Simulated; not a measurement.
## 3-layer 1T-PbSTe (AA) in a perpendicular field

What dipole does a perpendicular field induce in the 3-layer 1T-PbSTe (AA)? A positive field points along +c.

Calculated with an electronic-structure code; plane-wave DFT, PBE-D3(BJ), built-in PAW, in the first sound run; inputs show where later runs differ.

Most raw output is cut from this account.

## (1) The starting structure

The cell holds 9 atoms: 3 Te, 3 Pb and 3 S. Cell: a = 3.646 Å, b = 3.646 Å, c = 60.598 Å, α = 90.0°, β = 90.0°, γ = 120.0°. Regions: layer 1: 1T-PbSTe, 3 atoms (1 Te, 1 Pb and 1 S); layer 2: 1T-PbSTe, 3 atoms (1 Te, 1 Pb and 1 S); layer 3: 1T-PbSTe, 3 atoms (1 Te, 1 Pb and 1 S). Vacuum lies along c.

## (2) Relaxation

The starting cell is a guess, so the in-plane lattice and the atoms are relaxed first, with the slab cut off from its images along the normal.

input.yaml

```yaml
crystal:
  lattice:
    - [3.645692, 0.0, 0.0]
    - [-1.822846, 3.1572618864, 0.0]
    - [0.0, 0.0, 60.5981946253]
  atoms:
    - { symbol: Te, position: [0.6666666667, 0.3333333333, 0.377899047] }
    - { symbol: Pb, position: [0.0, 0.0, 0.4061723707] }
    - { symbol: S, position: [0.3333333333, 0.6666666667, 0.4246451846] }
    - { symbol: Te, position: [0.6666666667, 0.3333333333, 0.4766269312] }
    - { symbol: Pb, position: [0.0, 0.0, 0.5049002549] }
    - { symbol: S, position: [0.3333333333, 0.6666666667, 0.5233730688] }
    - { symbol: Te, position: [0.6666666667, 0.3333333333, 0.5753548154] }
    - { symbol: Pb, position: [0.0, 0.0, 0.6036281391] }
    - { symbol: S, position: [0.3333333333, 0.6666666667, 0.622100953] }
  periodic: [true, true, false]
kpoints:
  mp_grid: { grid: [12, 12, 1] }
hamiltonian:
  xc: pbe
  dispersion: d3bj
scf:
  occupations: { method: fermi_dirac, width: 0.05 }
  convergence: { dr2_threshold: 1.0e-09 }
relax:
  f_tol: 0.004
  max_steps: 90
  cell: {}
output:
  write_potential: true
  write_density: true
  volumetric_format: npy
```

Launch:

```sh
$ dft run input.yaml --threads 4 --pin off --max-ram 12288MiB --backend cpu --events-out ev --progress --plain --runs-dir out
```

Run time: 3.7 min. Hardware: 4 threads of Intel Xeon Platinum 8488C (Sapphire Rapids), shared host; peak memory 2 GiB; 15 min of CPU time.

Relaxation path:

```
step  energy less that of the first step (eV)  largest force component (eV/Å)  volume (Å³)
   1                                   0.0000                          6.0125       697.51
   2                                  -5.8245                          3.1309       725.83
   3                                  -7.9495                          1.1631       741.87
   4                                  -8.6390                          0.5965       771.28
   5                                  -8.7727                          0.4879       777.23
   6                                  -8.8270                          0.2284       779.53
   7                                  -8.8430                          0.1104       775.80
   8                                  -8.8518                          0.0848       768.24
   9                                  -8.8610                          0.1068       752.89
  10                                  -8.8643                          0.0211       748.65
  11                                  -8.8646                          0.0057       747.42
  12                                  -8.8646                          0.0016       747.44
 13*                                  -8.8666                          0.0017       747.44
```

Relaxation steps marked * repeat the geometry before them on a plane-wave basis chosen anew for their cell, so energy and pressure can jump there.

Forces are held to the 6 operations that the run works with; a distortion that breaks them can't arise in this run.

```
cell as run  before  after  change
      a (Å)   3.646  3.774  +3.5 %
      b (Å)   3.646  3.774  +3.5 %
```

The atoms that moved most (Å, along periodic axes as changes of fractional coordinates times the final cell, across vacuum about the mean position):

```
atom     dx     dy      dz  length
 Te1  0.000  0.000  -1.103   1.103
  S9  0.000  0.000   1.060   1.060
 Te4  0.000  0.000  -0.697   0.697
 Pb8  0.000  0.000   0.635   0.635
  S6  0.000  0.000   0.624   0.624
 Pb2  0.000  0.000  -0.389   0.389
 Te7  0.000  0.000  -0.331   0.331
  S3  0.000  0.000   0.175   0.175
```

The relaxed structure:

```cif
data_structure
_symmetry_space_group_name_H-M 'P 1'
_symmetry_Int_Tables_number 1
_cell_length_a 3.7739
_cell_length_b 3.7739
_cell_length_c 60.5982
_cell_angle_alpha 90.000
_cell_angle_beta 90.000
_cell_angle_gamma 120.000
_cell_volume 747.44
loop_
_atom_site_label
_atom_site_type_symbol
_atom_site_fract_x
_atom_site_fract_y
_atom_site_fract_z
_atom_site_occupancy
Te1 Te 0.66667 0.33333 0.35970 1
Pb2 Pb 0.00000 0.00000 0.39975 1
S3 S 0.33333 0.66667 0.42753 1
Te4 Te 0.66667 0.33333 0.46512 1
Pb5 Pb 0.00000 0.00000 0.50533 1
S6 S 0.33333 0.66667 0.53367 1
Te7 Te 0.66667 0.33333 0.56990 1
Pb8 Pb 0.00000 0.00000 0.61411 1
S9 S 0.33333 0.66667 0.63960 1
```

Numbers from this step:

| Item | Value |
| --- | --- |
| energy at zero smearing | -59368.0202 eV |

The lattice constant a goes from 3.646 to 3.774 Å.

## (3) Single point, field 0, start network

A sawtooth potential applies the field, turning back in the middle of the vacuum. With the dipole correction the typed value is the field outside the slab. The induced dipole is small, so the SCF threshold is tight.

The cell differs from the one that the last finished run ended in (c 60.598 → 34.962 Å).

input.yaml

```yaml
crystal:
  lattice:
    - [3.773927914, 0.0, 0.0]
    - [-1.886963957, 3.2683174456, 0.0]
    - [0.0, 0.0, 34.9615378987]
  atoms:
    - { symbol: Te, position: [0.6666666667, 0.3333333333, 0.2574257467] }
    - { symbol: Pb, position: [0.0, 0.0, 0.3268558083] }
    - { symbol: S, position: [0.3333333333, 0.6666666667, 0.375000455] }
    - { symbol: Te, position: [0.6666666667, 0.3333333333, 0.440162724] }
    - { symbol: Pb, position: [0.0, 0.0, 0.509851554] }
    - { symbol: S, position: [0.3333333333, 0.6666666667, 0.558964467] }
    - { symbol: Te, position: [0.6666666667, 0.3333333333, 0.6217648767] }
    - { symbol: Pb, position: [0.0, 0.0, 0.6983950885] }
    - { symbol: S, position: [0.3333333333, 0.6666666667, 0.7425742533] }
kpoints:
  mp_grid: { grid: [18, 18, 1] }
  band_path:
    path: [[0, 0, 0], [0.5, 0, 0], [0.33333333, 0.33333333, 0], [0, 0, 0]]
    npoints: 16
hamiltonian:
  xc: pbe
  dispersion: d3bj
scf:
  occupations: { method: fermi_dirac, width: 0.05 }
  convergence: { dr2_threshold: 1.0e-10 }
efield:
  axis: 3
  dipole_correction: true
  ramp_position: 0.97
  ramp_width: 0.06
  amplitude: 0
output:
  dos: { projected: true, e_range: [-6, 5] }
  bader: true
  write_potential: true
  write_density: true
  volumetric_format: npy
  elf: true
```

Run time: 43 s. Hardware: 4 threads; peak memory 1.7 GiB; 2.8 min of CPU time.

Numbers from this step:

* energy at zero smearing: -59368.0234 eV
* work function, upper face: 5.968 eV
* work function, lower face: 5.168 eV
* dipole along the normal: -0.05454 e·Å
* step between the vacuum levels: 0.8002 eV

Running mean over a fixed 2.8 Å (it still follows the layers) of the planar mean; the ramp of the sawtooth is left out. Electron's electrostatic potential energy less the Fermi level against z:

z (Å), electron's electrostatic potential energy less the Fermi level (eV) and a bar from the least value:
```
        4       5.17 ############################
        5       5.16 ############################
        6       5.08 ############################
        7       3.91 #########################
        8       1.95 ####################
        9      -0.09 ###############
       10      -2.42 #########
       11      -4.91 ###
       12      -6.10 
       13      -3.19 #######
       14      -1.41 ############
       15      -0.50 ##############
       16      -1.58 ###########
       17      -4.58 ####
       18      -5.59 #
       19      -4.92 ###
       20      -2.13 ##########
       21      -0.97 #############
       22      -0.42 ##############
       23      -2.19 ##########
       24      -4.56 ####
       25      -6.19 
       26      -2.24 ##########
       27       2.18 #####################
       28       5.41 #############################
       29       5.94 ##############################
       30       5.97 ##############################
       31       5.97 ##############################
```

The density of states has structure finer than the step of the table below, so its rows give means over 0.25 eV, whole bins alone (the curve runs from -6 to 1.99 eV). Peaks (eV: height): -3.570: 10.5, -3.520: 12.0, -1.860: 11.1, -1.480: 13.5, -1.070: 9.43, -0.730: 9.43, 0.120: 11.1.

Density of states against energy, zero at the Fermi level; means over each step:

```
energy (eV)  density of states (states/eV a cell)
      -5.50                                     0
      -5.25                                 0.580
      -5.00                                  1.24
      -4.75                                  2.20
      -4.50                                  3.23
      -4.25                                  2.98
      -4.00                                  6.19
      -3.75                                  5.81
      -3.50                                  7.55
      -3.25                                  5.18
      -3.00                                  6.08
      -2.75                                  7.30
      -2.50                                  7.40
      -2.25                                  7.06
      -2.00                                  7.72
      -1.75                                  7.83
      -1.50                                  6.96
      -1.25                                  6.04
      -1.00                                  7.27
      -0.75                                  6.22
      -0.50                                  4.94
      -0.25                                  6.81
       0.00                                  6.73
       0.25                                  6.51
       0.50                                  6.26
       0.75                                  4.29
       1.00                                  2.67
       1.25                                 0.868
       1.50                                 0.236
       1.75                                0.0109
```

Projected DOS per atom over height of the atomic layer and energy from the Fermi level. Layers: Te Pb S Te Pb S Te Pb S from below.

Values in states/eV, 22 rows by 9 columns, each cell a mean:
```
0.06 0.12 0.04 0.07 0.18 0.10 0.01 0.06 0.05
0.04 0.01 0.04 0.05 0.03 0.05 0.06 0.01 0.01
0.56 0.06 0.13 0.31 0.08 0.17 0.46 0.04 0.05
0.79 0.15 0.34 0.99 0.17 0.39 1.13 0.16 0.24
1.13 0.25 0.52 1.31 0.28 0.61 1.54 0.27 0.47
1.42 0.31 0.56 1.22 0.34 0.54 1.49 0.24 0.48
1.12 0.28 0.53 1.05 0.34 0.38 1.31 0.23 0.51
1.30 0.32 0.63 1.23 0.32 0.50 0.99 0.20 0.51
1.34 0.31 0.66 1.15 0.36 0.57 0.88 0.35 1.31
1.09 0.32 0.85 0.76 0.33 0.71 0.67 0.39 1.34
1.18 0.34 1.21 0.68 0.41 1.02 0.77 0.51 1.76
0.84 0.34 1.10 0.48 0.37 1.14 0.64 0.48 1.58
0.94 0.50 1.17 0.66 0.39 1.22 0.65 0.50 1.45
0.88 0.56 1.05 0.70 0.37 0.94 0.60 0.45 0.94
0.68 0.40 0.81 0.51 0.35 0.79 0.55 0.46 0.70
0.44 0.38 1.04 0.91 0.45 1.23 0.92 0.69 0.81
0.28 0.42 1.05 0.83 0.45 1.18 0.81 0.26 0.21
0.12 0.29 0.65 0.45 0.28 0.68 0.49 0.09 0.05
0.09 0.20 0.37 0.37 0.29 0.53 0.41 0.06 0.03
0.02 0.06 0.12 0.23 0.19 0.26 0.17 0.02 0.01
0.00 0.00 0.00 0.00 0.00 0.00 0.00 0.00 0.00
0.00 0.00 0.00 0.00 0.00 0.00 0.00 0.00 0.00
```
Columns: height of the atomic layer (Å) from 9 to 26.0 (not evenly spaced); rows upwards: energy from the Fermi level (eV) from -5.96 to 1.96.

Electronic bands along the path, in eV, zero at the Fermi level:

```
  point  band 51  band 52  band 53  band 54  band 55  band 56  band 57  band 58
      Γ     0.92     0.92     1.06     1.06     1.28     1.28     1.36     3.12
halfway    -0.53    -0.33     0.18     0.20     0.50     0.64     0.81     2.59
      M    -1.47    -1.08    -0.47    -0.40    -0.01     0.24     0.37     1.88
halfway    -1.59    -1.42    -1.18    -0.80    -0.38     0.02     0.13     2.01
      K    -1.75    -1.72    -1.13    -0.96    -0.84    -0.26    -0.14     2.25
halfway    -1.03    -0.59    -0.43    -0.11     0.25     0.46     0.83     2.84
      Γ     0.92     0.92     1.06     1.06     1.28     1.28     1.36     3.12
```

Electrostatic potential energy in the ca plane at fractional y = 0.000, with atoms of Pb within 0.2 Å of it. With pseudopotentials it is smooth inside the atoms' cores, unlike the true potential.

Values in eV, 6 rows by 16 columns, each cell a mean:
```
  8   8   8   8   7   5 -19 -33  -7   7   7   6  -4 -33 -23   5
  8   8   8   7   4   4  -1 -12   3   6   5   3   3 -11  -3   5
  8   8   8   6  -2   0   5   4   4   4   2  -4   4   4   4   3
  8   8   8   7   0   1   4   2   4   4   3  -2   4   2   3   3
  8   8   8   7   5   4  -7 -24   1   6   6   4   1 -22  -9   5
  8   8   8   8   7   5 -22 -29 -10   7   7   6  -6 -30 -25   5
```
Columns run along c (16.0 Å, from fractional 0.12 to 0.58 of the cell; values clipped at the 3rd and 97th percentile), rows up along a (3.8 Å). Atoms in or near the plane, at fractional coordinates: Pb at (0.33, 0.00), Pb at (0.51, 0.00).

Valence density in the ca plane at fractional y = 0.000, with atoms of Pb within 0.2 Å of it. It is the smooth field of the valence electrons, not physical close to the nuclei.

Values in units of 1e0 e/Å³, 6 rows by 16 columns, each cell a mean:
```
0.0 0.0 0.0 0.0 0.0 0.0 0.1 0.1 1.3 4.5 0.4 0.0 0.0 0.1 0.3 4.2
0.0 0.0 0.0 0.0 0.0 0.0 0.2 0.2 0.3 0.6 0.2 0.1 0.1 0.2 0.2 0.6
0.0 0.0 0.0 0.0 0.0 0.1 0.3 0.3 0.1 0.1 0.3 0.2 0.2 0.4 0.1 0.1
0.0 0.0 0.0 0.0 0.0 0.1 0.3 0.2 0.1 0.2 0.2 0.2 0.2 0.3 0.1 0.1
0.0 0.0 0.0 0.0 0.0 0.0 0.1 0.1 0.5 1.3 0.3 0.1 0.1 0.1 0.2 1.2
0.0 0.0 0.0 0.0 0.0 0.0 0.1 0.1 1.7 6.1 0.5 0.0 0.0 0.1 0.4 5.8
```
Columns run along c (16.0 Å, from fractional 0.06 to 0.52 of the cell), rows up along a (3.8 Å). Atoms in or near the plane, at fractional coordinates: Pb at (0.33, 0.00), Pb at (0.51, 0.00).

ELF in the ca plane at fractional y = 0.000, with atoms of Pb within 0.2 Å of it. It is the smooth field of the valence electrons, not physical close to the nuclei.

Ten even steps from '0' (0.00) to '9' (0.76), each cell a mean:
```
00000000000111113530025310000111124520034210
00000000012344322454344221101234323453443221
00000000135677653344443455312577643344433454
00000001357887775322224788524777763223235787
00000001368877776311125899734777774211136999
00000001368887775322225899634777774222236898
00000000246887764334333577423677753334334676
00000000023555532355443333112455433455443332
00000000001222223442134210000122223531244210
00000000000011113530015310000011124410034200
```
Columns run along c (16.0 Å, from fractional 0.12 to 0.58 of the cell), rows up along a (3.8 Å). Atoms in or near the plane, at fractional coordinates: Pb at (0.33, 0.00), Pb at (0.51, 0.00).

The work function of the upper face is 5.97 eV.

## (4) Single point, field 0.03 V/Å

Edit input.yaml of step 3 so:

```diff
@@ -31,6 +31,4 @@
   ramp_width: 0.06
-  amplitude: 0
+  amplitude: 0.03
 output:
-  dos: { projected: true, e_range: [-6, 5] }
-  bader: true
   write_potential: true
@@ -38,2 +36 @@
   volumetric_format: npy
-  elf: true
```

Elapsed: 36 s, on 4 threads; peak memory 1.6 GiB.

The dipole is -0.0151 e·Å, 0.0394 e·Å from its value without field.

## (5) Atoms held, field -0.03 V/Å

Edit input.yaml of step 4 so:

```diff
@@ -31,3 +31,3 @@
   ramp_width: 0.06
-  amplitude: 0.03
+  amplitude: -0.03
 output:
```

Run time: 36 s. Hardware: 4 threads; peak memory 1.6 GiB; 2.3 min of CPU time.

The dipole is -0.0939 e·Å, -0.0394 e·Å from its value without field.

## (6) Single point, field 0.15 V/Å

Edit input.yaml of step 5 so:

```diff
@@ -29,5 +29,5 @@
   dipole_correction: true
-  ramp_position: 0.97
-  ramp_width: 0.06
-  amplitude: -0.03
+  ramp_position: 0.9642
+  ramp_width: 0.0621
+  amplitude: 0.15
 output:
```

Run time: 36 s. Hardware: 4 threads; peak memory 1.6 GiB.

The dipole is 0.143 e·Å, 0.197 e·Å from its value without field.

## (7) Atoms held, field 0.25 V/Å

Edit input.yaml of step 6 so:

```diff
@@ -31,3 +31,3 @@
   ramp_width: 0.0621
-  amplitude: 0.15
+  amplitude: 0.25
 output:
```

Elapsed: 36 s, on 4 threads; peak memory 1.6 GiB.

The dipole is 0.274 e·Å, 0.329 e·Å from its value without field.

## (8) Atoms held, field -0.25 V/Å

Edit input.yaml of step 7 so:

```diff
@@ -31,4 +31,6 @@
   ramp_width: 0.0621
-  amplitude: 0.25
+  amplitude: -0.25
 output:
+  dos: { projected: true, e_range: [-6, 5] }
+  bader: true
   write_potential: true
@@ -36 +38,2 @@
   volumetric_format: npy
+  elf: true
```

Run time: 46 s. Hardware: 4 threads; peak memory 1.7 GiB.

The dipole is -0.383 e·Å, -0.328 e·Å from its value without field.

## (9) Response, atoms held

This step: plane-wave DFT, PBE-D3(BJ), built-in PAW; response to a field along the normal, atoms held.

The dipoles give the slope, and the difference of two potentials shows where the field is screened.

This step gave:

| Property | Result |
| --- | --- |
| equivalent conductor thickness p/(ε₀AE) | 19.27 Å |
| distance between the outer atoms | 16.96 Å |

The dipole of the cell by applied field:

```
applied field (V/Å)  dipole of the cell (e·Å)
             -0.250                    -0.383
             -0.030                   -0.0939
              0.000                   -0.0545
              0.030                   -0.0151
              0.150                     0.143
              0.250                     0.274
```

Local field over the applied field, running mean. From the potentials at -0.03 and 0.03 V/Å; running mean over 2.5 Å. The local field over applied field by z:

z (Å), local field over applied field and a bar from the least value:
```
        5      0.992 ##############################
        6      0.941 ############################
        7      0.724 ######################
        8      0.372 ###########
        9      0.079 ###
       10     -0.004 
       11     -0.004 
       12      0.010 
       13      0.003 
       14     -0.003 
       15     -0.001 
       16      0.001 
       17      0.001 
       18     -0.002 
       19     -0.002 
       20     -0.003 
       21     -0.001 
       22      0.008 
       23      0.024 #
       24      0.019 #
       25      0.031 #
       26      0.184 ######
       27      0.530 ################
       28      0.854 ##########################
       29      0.979 #############################
       30      0.998 ##############################
```

Electrons, planar mean, per unit field. Induced electron density against z:

```
z (Å)  induced electron density (e/Å³ per V/Å)
    5                                   3.8e-5
    6                                   2.9e-4
    7                                  0.00170
    8                                  0.00328
    9                                   4.4e-4
   10                                   3.6e-5
   11                                  -1.3e-4
   12                                   6.2e-5
   13                                   2.1e-4
   14                                  -6.2e-5
   15                                  -1.5e-5
   16                                  -1.1e-6
   17                                  -1.8e-6
   18                                   3.1e-5
   19                                  -4.7e-5
   20                                   1.1e-4
   21                                  -3.4e-5
   22                                  -1.4e-4
   23                                   1.5e-5
   24                                  -5.0e-5
   25                                   6.2e-5
   26                                  -9.0e-4
   27                                 -0.00351
   28                                  -7.8e-4
   29                                  -9.1e-5
   30                                  -8.4e-6
```

By hand: between -0.03 and 0.03 V/Å the dipole changes by 0.07882 e·Å, a slope of 1.314 e·Å²/V. A perfect conductor of thickness t has p = ε₀AEt, so t = 180.95 × 1.314 / 12.334 = 19.27 Å (e/ε₀ = 180.95 V·Å, A in Å²).

The induced dipole is that of a conductor 19.27 Å thick.

[end of part 1 of 2]

[Logs are printed without paths, hosts, clocks, repeated set-up lines and the standing remarks that a program may print on its own settings, such as how far it seeks lower states.]

[Hosts, paths, dates, database ids (printed as entryN), source tags and the programs' standing remarks are cut or masked in the printed files.]

[Maps of the electrostatic potential energy from the program leave out the sawtooth potential of an applied field or a dipole correction, so their vacuum need not be flat; planar profiles and work functions include it.]
